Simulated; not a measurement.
# The stack of 1T-ZrS2 under 1T-TiSeTe, shifted by two thirds of the diagonal between two gates, part 2 of 3

Aim: screening and gap of the neutral stack of 1T-ZrS2 under 1T-TiSeTe, shifted by two thirds of the diagonal between oppositely charged gates.

Plane-wave DFT, PBE-D3(BJ), built-in PAW.

So far. Step 2 (Relaxing the slab): The lattice constant a goes from 3.663 to 3.614 Å.

### Step 3. Gated layer, displacement field 0

The slab is cut off from its images along the normal. Two sheets of opposite charge stand for the gates, so the stack stays neutral in a displacement field; barriers ahead of the sheets keep electrons from leaking to them. The uncharged case sets the zero.

The cell differs from the one that the last finished run ended in (c 50.635 → 49.631 Å).

Contents of input.yaml:

```yaml
crystal:
  lattice:
    - [3.6144691373, 0.0, 0.0]
    - [-1.8072345687, 3.1302220941, 0.0]
    - [0.0, 0.0, 49.6313816027]
  atoms:
    - { symbol: S, position: [0.6666666667, 0.3333333333, 0.4009559951] }
    - { symbol: Zr, position: [0.0, 0.0, 0.4306317142] }
    - { symbol: S, position: [0.3333333333, 0.6666666667, 0.4603802089] }
    - { symbol: Te, position: [0.3333333333, 0.6666666667, 0.5329396375] }
    - { symbol: Ti, position: [0.6666666667, 0.3333333333, 0.5702758225] }
    - { symbol: Se, position: [0.0, 0.0, 0.5990440049] }
  periodic: [true, true, false]
  symmetry: { detect: true }
kpoints:
  mp_grid: { grid: [24, 24, 1] }
  band_path:
    path: [[0, 0, 0], [0.5, 0, 0], [0.33333333, 0.33333333, 0], [0, 0, 0]]
    npoints: 16
hamiltonian:
  xc: pbe
  dispersion: d3bj
scf:
  occupations: { method: fermi_dirac, width: 0.02585 }
  convergence: { dr2_threshold: 1.0e-10 }
output:
  forces: true
  eigenvalues: true
  dos: { projected: true, e_range: [-3, 3], de: 0.01 }
  write_potential: true
  write_density: true
  volumetric_format: npy
  elf: true
external_charges:
  - { charge: 0, barrier: 10, axis: 3, height: 32.731, sigma: 0.25 }
  - { charge: 0, barrier: 10, axis: 3, height: 16.9, sigma: 0.25 }
```

The run is started by

```
> dft run input.yaml --threads 4 --pin off --max-ram 6144MiB --backend cpu --events-out ev --progress --plain --runs-dir out
```

Numbers of over 12 decimals in the logs are rounded to 6 here.

The program printed:

```text
[...]
Crystal: 6 atoms, lattice volume = 561.534 Å³
Basis set: ecut = 420 eV, 10821 PW (Γ), exchange–correlation on 50×50×720 points (8 copies of the dense FFT grid, shifted against one another)
Bands: 41, of which v1, the nominal top of the filled ones, is band 34 counted from 1 (33 counted from 0)
Symmetry: 6 space group operations
[...]
k-points: 61 of 576 (time reversal used)
[...]
SCF iter   1: F=—  HF=-20946.027599 eV  |F-HF|=—  |Δ(HF+E_count)|=         —  Δρ=1.29e-3  dr2=7.27e-2  ethr=1.77e-3  ⟨swp⟩=16.0  Hψ=16982  notcnv=0  defer=3
[...]
SCF iter  14: F=-20946.021525 eV  HF=-20946.021525 eV  |F-HF|=8.37e-11  |Δ(HF+E_count)|=  2.87e-10  Δρ=4.50e-8  dr2=1.88e-11  ethr=1.00e-12  ⟨swp⟩=19.6  Hψ=21381  notcnv=0
SCF 1 converged in 14 iterations: F = -20946.021525 eV  dr2 = 1.88e-11
[...]
NSCF: frozen V_eff on 49 k-points
SCF converged after 14 iterations
Free energy (F): -20946.021525 eV
[...]
Internal energy: -20946.017536 eV  (E = F + TS)
E sigma→0 (E₀):  -20946.019530 eV
Entropy (-TS):   -0.003989 eV (-0.665 meV/atom)
Fermi energy:    -5.124959 eV
[...]
--- Forces (eV/Å), atoms and charges each counted from 1 ---
  atom   1  S      0.00000000     0.00000000     0.01226250
  atom   2  Zr     0.00000000     0.00000000     0.00678490
  atom   3  S     -0.00000000    -0.00000000     0.00117360
  atom   4  Te     0.00000000     0.00000000     0.00419372
  atom   5  Ti    -0.00000000    -0.00000000    -0.00076878
  atom   6  Se    -0.00000000    -0.00000000    -0.03316799
  external charge   1     0.00000000     0.00000000     0.02786736
  external charge   2     0.00000000     0.00000000    -0.01834601
  max |Σ_I F_I| component, the external charges' with the atoms': 6.98e-7 eV/Å
--- Band table (eV; the first three rows and the last of 61) ---
  k-point 0: bands = [... 30 lower, -6.1195, -6.1195, -4.7580, -4.7580, -4.4175, -4.4175, -4.3473, -4.1148, ... 3 higher]
  k-point 1: bands = [... 30 lower, -6.2570, -6.1790, -4.8727, -4.8348, -4.4603, -4.3890, -4.3465, -4.0509, ... 3 higher]
  k-point 2: bands = [... 30 lower, -6.3285, -6.2906, -5.2425, -5.0031, -4.5558, -4.3567, -4.1637, -3.9225, ... 3 higher]
  k-point 60: bands = [... 30 lower, -8.0108, -7.7955, -7.4755, -7.0636, -4.0958, -3.9525, -3.9502, -3.5879, ... 3 higher]
```

Run time: 83 s. Hardware: 4 threads of Arm Neoverse V1, shared host; peak memory 1.8 GiB.

This step gave:

- energy at zero smearing: -20946.0195 eV
- potential beyond the upper barrier and gate, less the barrier, from the Fermi level: 4.913 eV

Running mean over a fixed 2.6 Å (it still follows the layers) of the planar mean; beyond a gate it holds the 10 eV model barrier. Table of electron's electrostatic potential energy less the Fermi level by z:

```tsv
z (Å)	electron's electrostatic potential energy less the Fermi level (eV)
4	15.3
5	15.3
6	15.3
7	15.3
8	15.3
9	15.3
10	15.3
11	15.3
12	15.3
13	15.3
14	15.3
15	15.3
16	13.8
17	9.93
18	5.50
19	0.698
20	-4.91
21	-9.14
22	-8.87
23	-3.26
24	1.22
25	1.98
26	-0.344
27	-3.39
28	-5.58
29	-5.56
30	-1.84
31	2.12
32	6.83
33	10.9
34	14.4
35	14.9
36	14.9
37	14.9
38	14.9
39	14.9
40	14.9
41	14.9
42	14.9
43	14.9
44	14.9
45	14.9
```

The density of states has structure finer than the step of the table below, so its rows give means over 0.1 eV, whole bins alone (the curve runs from -3 to 2 eV). Peaks (eV: height): -2.98: 8.38, -2.35: 14.8, -1.75: 11.3, 0.52: 8.87, 1.11: 12.1, 1.25: 27.1, 1.47: 19.3.

Density of states against energy, zero at the Fermi level; means over each step:

energy (eV), density of states (states/eV a cell) and a bar:
```
     -2.9        6.1 #################
     -2.8        6.0 ################
     -2.7        6.3 #################
     -2.6        5.1 ##############
     -2.5        5.4 ###############
     -2.4        8.8 #########################
     -2.3        8.9 #########################
     -2.2        6.7 ###################
     -2.1        4.7 ############
     -2.0        5.6 ###############
     -1.9        5.5 ###############
     -1.8        7.3 ####################
     -1.7        6.6 ##################
     -1.6        3.6 #########
     -1.5        2.9 #######
     -1.4        2.7 #######
     -1.3        2.7 #######
     -1.2        2.8 #######
     -1.1        3.6 #########
     -1.0        2.7 #######
     -0.9        2.4 ######
     -0.8        2.0 ####
     -0.7        1.3 ##
     -0.6        1.0 #
     -0.5        0.8 #
     -0.4        0.7 
     -0.3        0.6 
     -0.2        0.5 
     -0.1        0.8 #
      0.0        1.7 ####
      0.1        2.7 #######
      0.2        3.1 ########
      0.3        3.5 #########
      0.4        4.0 ###########
      0.5        6.4 ##################
      0.6        4.3 ###########
      0.7        3.3 #########
      0.8        4.0 ##########
      0.9        2.9 #######
      1.0        2.8 #######
      1.1        5.3 ##############
      1.2       10.5 ##############################
      1.3       10.4 ##############################
      1.4        9.1 ##########################
      1.5       10.4 ##############################
      1.6        2.7 #######
      1.7        2.0 ####
      1.8        1.9 ####
      1.9        2.1 #####
```

Projected DOS per atom over height of the atomic layer and energy from the Fermi level. Layers: S Zr S Te Ti Se from below.

Ten even steps from '0' (0.0 states/eV) to '9' (6.6 states/eV), each cell a mean:
```
020000
010000
010190
020290
020000
020010
010040
010020
000010
000000
000000
000000
000100
000100
000100
000100
102311
202100
201122
201123
101112
101112
```
Columns: height of the atomic layer (Å) from 19.9 to 29.7 (not evenly spaced); rows upwards: energy from the Fermi level (eV) from -2.98 to 1.97.

Electronic bands along the path, in eV, zero at the Fermi level:

```tsv
point	band 31	band 32	band 33	band 34	band 35	band 36	band 37	band 38
Γ	-0.99	-0.99	0.37	0.37	0.71	0.71	0.78	1.01
halfway	-1.85	-1.76	-1.06	-0.53	0.22	0.44	1.31	1.42
M	-2.39	-1.92	-1.75	-0.76	-0.10	0.03	1.23	1.54
halfway	-2.62	-2.39	-2.09	-1.80	0.56	0.78	1.30	1.39
K	-2.89	-2.67	-2.35	-1.94	1.03	1.17	1.17	1.54
halfway	-2.36	-1.75	-1.40	-1.04	0.52	1.05	1.11	1.34
Γ	-0.99	-0.99	0.37	0.37	0.71	0.71	0.78	1.01
```

ELF in the ca plane at fractional y = 0.000, with atoms of Zr and Se within 0.2 Å of it. It is the smooth field of the valence electrons, not physical close to the nuclei.

Values, 5 rows by 16 columns, each cell a mean:
```
0.00 0.00 0.00 0.00 0.00 0.01 0.07 0.15 0.61 0.57 0.15 0.05 0.03 0.15 0.20 0.22
0.00 0.00 0.00 0.00 0.00 0.06 0.43 0.64 0.27 0.30 0.65 0.29 0.19 0.57 0.58 0.20
0.00 0.00 0.00 0.00 0.00 0.12 0.60 0.78 0.40 0.46 0.78 0.41 0.28 0.63 0.61 0.21
0.00 0.00 0.00 0.00 0.00 0.04 0.32 0.51 0.33 0.32 0.53 0.22 0.14 0.48 0.51 0.20
0.00 0.00 0.00 0.00 0.00 0.00 0.04 0.10 0.60 0.58 0.09 0.03 0.02 0.09 0.13 0.22
```
Columns run along c (16.0 Å, from fractional 0.25 to 0.58 of the cell), rows up along a (3.6 Å). Atoms in or near the plane, at fractional coordinates: Zr at (0.43, 0.00).

Valence density in the ca plane at fractional y = 0.000, with atoms of Zr and Se within 0.2 Å of it. It is the smooth field of the valence electrons, not physical close to the nuclei.

Values in e/Å³, 5 rows by 16 columns, each cell a mean:
```
0.0 0.0 0.0 0.0 0.0 0.0 0.0 0.1 2.3 1.9 0.1 0.0 0.0 0.1 0.1 0.1
0.0 0.0 0.0 0.0 0.0 0.0 0.1 0.3 0.3 0.3 0.3 0.1 0.0 0.2 0.3 0.2
0.0 0.0 0.0 0.0 0.0 0.0 0.1 0.4 0.2 0.2 0.4 0.1 0.1 0.3 0.4 0.3
0.0 0.0 0.0 0.0 0.0 0.0 0.1 0.2 0.6 0.5 0.2 0.1 0.0 0.2 0.2 0.2
0.0 0.0 0.0 0.0 0.0 0.0 0.0 0.1 2.7 2.4 0.1 0.0 0.0 0.1 0.1 0.1
```
Columns run along c (16.0 Å, from fractional 0.25 to 0.58 of the cell), rows up along a (3.6 Å). Atoms in or near the plane, at fractional coordinates: Zr at (0.43, 0.00).

Electrostatic potential energy in the ca plane at fractional y = 0.000, with atoms of Zr and Se within 0.2 Å of it. With pseudopotentials it is smooth inside the atoms' cores, unlike the true potential.

Ten even steps from '0' (-40 eV) to '9' (10 eV), each cell a mean:
```
00015677777777777777763454367778899999999999
10136777777777777777765333577778899999999999
54566777777777666666666656777778899999999999
66666677777776555666566777777778899999999999
77776667777776545665556777777778899999999999
66666677777776656666666677777778899999999999
32356777777777767777666444677778899999999999
00025677777777777777764343367778899999999999
00004677777777777777763455357778899999999999
```
Columns run along c (16.0 Å, from fractional 0.42 to 0.75 of the cell; values clipped at the 3rd and 97th percentile), rows up along a (3.6 Å). Atoms in or near the plane, at fractional coordinates: Zr at (0.43, 0.00), Se at (0.60, 0.00).

There is no gap.

### Step 4. Gated layer, displacement field 0.905 V/nm

Changes to input.yaml since step 3:

```diff
@@ -28,3 +28,2 @@
   eigenvalues: true
-  dos: { projected: true, e_range: [-3, 3], de: 0.01 }
   write_potential: true
@@ -32,5 +31,6 @@
   volumetric_format: npy
-  elf: true
 external_charges:
   - { charge: 0, barrier: 10, axis: 3, height: 32.731, sigma: 0.25 }
+  - { charge: -0.005657, axis: 3, height: 34.231, sigma: 0.42 }
   - { charge: 0, barrier: 10, axis: 3, height: 16.9, sigma: 0.25 }
+  - { charge: 0.005657, axis: 3, height: 15.4, sigma: 0.42 }
```

The program printed:

```text
[...]
Crystal: 6 atoms, lattice volume = 561.534 Å³
Basis set: ecut = 420 eV, 10821 PW (Γ), exchange–correlation on 50×50×720 points (8 copies of the dense FFT grid, shifted against one another)
Bands: 41, of which v1, the nominal top of the filled ones, is band 34 counted from 1 (33 counted from 0)
Symmetry: 6 space group operations
[...]
k-points: 61 of 576 (time reversal used)
[...]
SCF iter   1: F=—  HF=-20947.227227 eV  |F-HF|=—  |Δ(HF+E_count)|=         —  Δρ=2.14e-2  dr2=4.31e0  ethr=3.10e-3  ⟨swp⟩=15.7  Hψ=16648  notcnv=0
[...]
SCF iter  14: F=-20946.022200 eV  HF=-20946.022200 eV  |F-HF|=9.20e-10  |Δ(HF+E_count)|=   3.19e-9  Δρ=4.39e-8  dr2=9.66e-12  ethr=1.00e-12  ⟨swp⟩=24.7  Hψ=20285  notcnv=0
SCF 1 converged in 14 iterations: F = -20946.022200 eV  dr2 = 9.66e-12
[...]
SCF converged after 14 iterations
Free energy (F): -20946.022200 eV
[...]
Internal energy: -20946.018098 eV  (E = F + TS)
E sigma→0 (E₀):  -20946.020149 eV
Entropy (-TS):   -0.004101 eV (-0.684 meV/atom)
Fermi energy:    -5.114835 eV
[...]
--- Forces (eV/Å), atoms and charges each counted from 1 ---
  atom   1  S      0.00000000     0.00000000    -0.00379068
  atom   2  Zr     0.00000000    -0.00000000     0.02694905
  atom   3  S     -0.00000000    -0.00000000    -0.00219127
  atom   4  Te     0.00000000     0.00000000     0.00073754
  atom   5  Ti    -0.00000000    -0.00000000     0.01248923
  atom   6  Se    -0.00000000    -0.00000000    -0.04205285
  external charge   1     0.00000000     0.00000000     0.02689868
  external charge   2     0.00000000     0.00000000    -0.00025617
  external charge   3     0.00000000     0.00000000    -0.01903923
  external charge   4     0.00000000     0.00000000     0.00025573
  max |Σ_I F_I| component, the external charges' with the atoms': 3.18e-8 eV/Å
--- Band table (eV; the first three rows and the last of 61) ---
  k-point 0: bands = [... 30 lower, -6.1220, -6.1220, -4.7462, -4.7462, -4.4170, -4.4170, -4.3302, -4.1013, ... 3 higher]
  k-point 1: bands = [... 30 lower, -6.2595, -6.1814, -4.8606, -4.8228, -4.4450, -4.3885, -4.3461, -4.0376, ... 3 higher]
  k-point 2: bands = [... 30 lower, -6.3308, -6.2818, -5.2300, -4.9910, -4.5417, -4.3565, -4.1634, -3.9094, ... 3 higher]
  k-point 60: bands = [... 30 lower, -8.0179, -7.7989, -7.4550, -7.0538, -4.0841, -3.9402, -3.9382, -3.5874, ... 3 higher]
```

The job ended after 87 s (4 threads; peak memory 1.6 GiB; 5.7 min of CPU time).

Numbers from this step:

| Item | Value |
| --- | --- |
| energy at zero smearing | -20946.0201 eV |
| potential beyond the upper barrier and gate, less the barrier, from the Fermi level | 5.229 eV |

Electronic bands along the path, in eV, zero at the Fermi level:

```tsv
point	band 31	band 32	band 33	band 34	band 35	band 36	band 37	band 38
Γ	-1.01	-1.01	0.37	0.37	0.70	0.70	0.78	1.01
halfway	-1.86	-1.77	-1.06	-0.53	0.22	0.43	1.32	1.42
M	-2.39	-1.93	-1.76	-0.76	-0.10	0.02	1.23	1.54
halfway	-2.62	-2.40	-2.08	-1.80	0.56	0.77	1.30	1.39
K	-2.90	-2.68	-2.34	-1.94	1.03	1.17	1.18	1.53
halfway	-2.35	-1.76	-1.40	-1.04	0.52	1.05	1.10	1.33
Γ	-1.01	-1.01	0.37	0.37	0.70	0.70	0.78	1.01
```

There is no gap.

Of the bands kept, 3 cross the Fermi level on this path.

### Step 5. Gated layer, displacement field 1.81 V/nm

Changes to input.yaml since step 4:

```diff
@@ -33,4 +33,4 @@
   - { charge: 0, barrier: 10, axis: 3, height: 32.731, sigma: 0.25 }
-  - { charge: -0.005657, axis: 3, height: 34.231, sigma: 0.42 }
+  - { charge: -0.011314, axis: 3, height: 34.231, sigma: 0.42 }
   - { charge: 0, barrier: 10, axis: 3, height: 16.9, sigma: 0.25 }
-  - { charge: 0.005657, axis: 3, height: 15.4, sigma: 0.42 }
+  - { charge: 0.011314, axis: 3, height: 15.4, sigma: 0.42 }
```

The program printed:

```text
[...]
Crystal: 6 atoms, lattice volume = 561.534 Å³
Basis set: ecut = 420 eV, 10821 PW (Γ), exchange–correlation on 50×50×720 points (8 copies of the dense FFT grid, shifted against one another)
Bands: 41, of which v1, the nominal top of the filled ones, is band 34 counted from 1 (33 counted from 0)
Symmetry: 6 space group operations
[...]
k-points: 61 of 576 (time reversal used)
[...]
--- Band table (eV; the first three rows and the last of 61) ---
  k-point 0: bands = [... 30 lower, -6.1242, -6.1242, -4.7358, -4.7358, -4.4162, -4.4162, -4.3145, -4.0891, ... 3 higher]
  k-point 1: bands = [... 30 lower, -6.2616, -6.1836, -4.8499, -4.8123, -4.4312, -4.3877, -4.3454, -4.0256, ... 3 higher]
  k-point 2: bands = [... 30 lower, -6.3328, -6.2736, -5.2190, -4.9803, -4.5290, -4.3561, -4.1629, -3.8978, ... 3 higher]
  k-point 60: bands = [... 30 lower, -8.0187, -7.8020, -7.4358, -7.0452, -4.0740, -3.9295, -3.9276, -3.5866, ... 3 higher]
[key lines of the parts left out:]
SCF converged after 13 iterations
Free energy (F): -20946.019435 eV
Fermi energy:    -5.106341 eV
```

It took 87 s on 4 threads; peak memory 1.6 GiB; 5.7 min of CPU time.

The electronic bands at the labelled points (eV, zero at the Fermi level):

```tsv
point	band 31	band 32	band 33	band 34	band 35	band 36	band 37	band 38
Γ	-1.02	-1.02	0.37	0.37	0.69	0.69	0.79	1.02
halfway	-1.87	-1.78	-1.06	-0.53	0.23	0.42	1.32	1.42
M	-2.38	-1.94	-1.76	-0.76	-0.10	0.02	1.23	1.54
halfway	-2.62	-2.41	-2.08	-1.80	0.57	0.76	1.30	1.39
K	-2.91	-2.70	-2.33	-1.94	1.03	1.18	1.18	1.52
halfway	-2.35	-1.77	-1.40	-1.03	0.52	1.05	1.10	1.32
Γ	-1.02	-1.02	0.37	0.37	0.69	0.69	0.79	1.02
```

There is no gap.

Of the bands kept, 3 cross the Fermi level on this path.

### Step 6. Gated layer, displacement field 2.71 V/nm

Changes to input.yaml since step 5:

```diff
@@ -33,4 +33,4 @@
   - { charge: 0, barrier: 10, axis: 3, height: 32.731, sigma: 0.25 }
-  - { charge: -0.011314, axis: 3, height: 34.231, sigma: 0.42 }
+  - { charge: -0.016971, axis: 3, height: 34.231, sigma: 0.42 }
   - { charge: 0, barrier: 10, axis: 3, height: 16.9, sigma: 0.25 }
-  - { charge: 0.011314, axis: 3, height: 15.4, sigma: 0.42 }
+  - { charge: 0.016971, axis: 3, height: 15.4, sigma: 0.42 }
```

The program printed:

```text
[...]
Crystal: 6 atoms, lattice volume = 561.534 Å³
Basis set: ecut = 420 eV, 10821 PW (Γ), exchange–correlation on 50×50×720 points (8 copies of the dense FFT grid, shifted against one another)
Bands: 41, of which v1, the nominal top of the filled ones, is band 34 counted from 1 (33 counted from 0)
Symmetry: 6 space group operations
[...]
k-points: 61 of 576 (time reversal used)
[...]
--- Band table (eV; the first three rows and the last of 61) ---
  k-point 0: bands = [... 30 lower, -6.1265, -6.1265, -4.7266, -4.7266, -4.4154, -4.4154, -4.3000, -4.0781, ... 3 higher]
  k-point 1: bands = [... 30 lower, -6.2638, -6.1858, -4.8404, -4.8030, -4.4186, -4.3868, -4.3446, -4.0148, ... 3 higher]
  k-point 2: bands = [... 30 lower, -6.3348, -6.2660, -5.2091, -4.9708, -4.5174, -4.3557, -4.1623, -3.8872, ... 3 higher]
  k-point 60: bands = [... 30 lower, -8.0121, -7.8052, -7.4178, -7.0374, -4.0649, -3.9198, -3.9181, -3.5858, ... 3 higher]
[key lines of the parts left out:]
SCF converged after 13 iterations
Free energy (F): -20946.013238 eV
Fermi energy:    -5.099146 eV
```

Elapsed: 89 s, on 4 threads; peak memory 1.6 GiB; 5.9 min of CPU time.

There is no gap.

### Step 7. Gated layer, displacement field 3.62 V/nm

Changes to input.yaml since step 6:

```diff
@@ -28,2 +28,3 @@
   eigenvalues: true
+  dos: { projected: true, e_range: [-3, 3], de: 0.01 }
   write_potential: true
@@ -31,6 +32,7 @@
   volumetric_format: npy
+  elf: true
 external_charges:
   - { charge: 0, barrier: 10, axis: 3, height: 32.731, sigma: 0.25 }
-  - { charge: -0.016971, axis: 3, height: 34.231, sigma: 0.42 }
+  - { charge: -0.022628, axis: 3, height: 34.231, sigma: 0.42 }
   - { charge: 0, barrier: 10, axis: 3, height: 16.9, sigma: 0.25 }
-  - { charge: 0.016971, axis: 3, height: 15.4, sigma: 0.42 }
+  - { charge: 0.022628, axis: 3, height: 15.4, sigma: 0.42 }
```

The program printed:

```text
[...]
Crystal: 6 atoms, lattice volume = 561.534 Å³
Basis set: ecut = 420 eV, 10821 PW (Γ), exchange–correlation on 50×50×720 points (8 copies of the dense FFT grid, shifted against one another)
Bands: 41, of which v1, the nominal top of the filled ones, is band 34 counted from 1 (33 counted from 0)
Symmetry: 6 space group operations
[...]
k-points: 61 of 576 (time reversal used)
[...]
--- Band table (eV; the first three rows and the last of 61) ---
  k-point 0: bands = [... 30 lower, -6.1290, -6.1290, -4.7184, -4.7184, -4.4148, -4.4148, -4.2865, -4.0681, ... 3 higher]
  k-point 1: bands = [... 30 lower, -6.2663, -6.1882, -4.8319, -4.7946, -4.4073, -4.3858, -4.3441, -4.0050, ... 3 higher]
  k-point 2: bands = [... 30 lower, -6.3371, -6.2589, -5.2002, -4.9622, -4.5068, -4.3555, -4.1620, -3.8777, ... 3 higher]
  k-point 60: bands = [... 30 lower, -8.0027, -7.8087, -7.4007, -7.0304, -4.0569, -3.9111, -3.9096, -3.5852, ... 3 higher]
[key lines of the parts left out:]
SCF converged after 13 iterations
Free energy (F): -20946.003615 eV
Fermi energy:    -5.093065 eV
```

Run time: 94 s. Hardware: 4 threads; peak memory 1.8 GiB; 6.2 min of CPU time.

There is no gap.

(Continued in part 3 of 3.)

[Logs are printed without paths, hosts, clocks, repeated set-up lines and the standing remarks that a program may print on its own settings, such as how far it seeks lower states.]

[Hosts, paths, dates, database ids (printed as entryN), source tags and the programs' standing remarks are cut or masked in the printed files.]

[Maps of the electrostatic potential energy from the program leave out the sawtooth potential of an applied field or a dipole correction, so their vacuum need not be flat; planar profiles and work functions include it.]
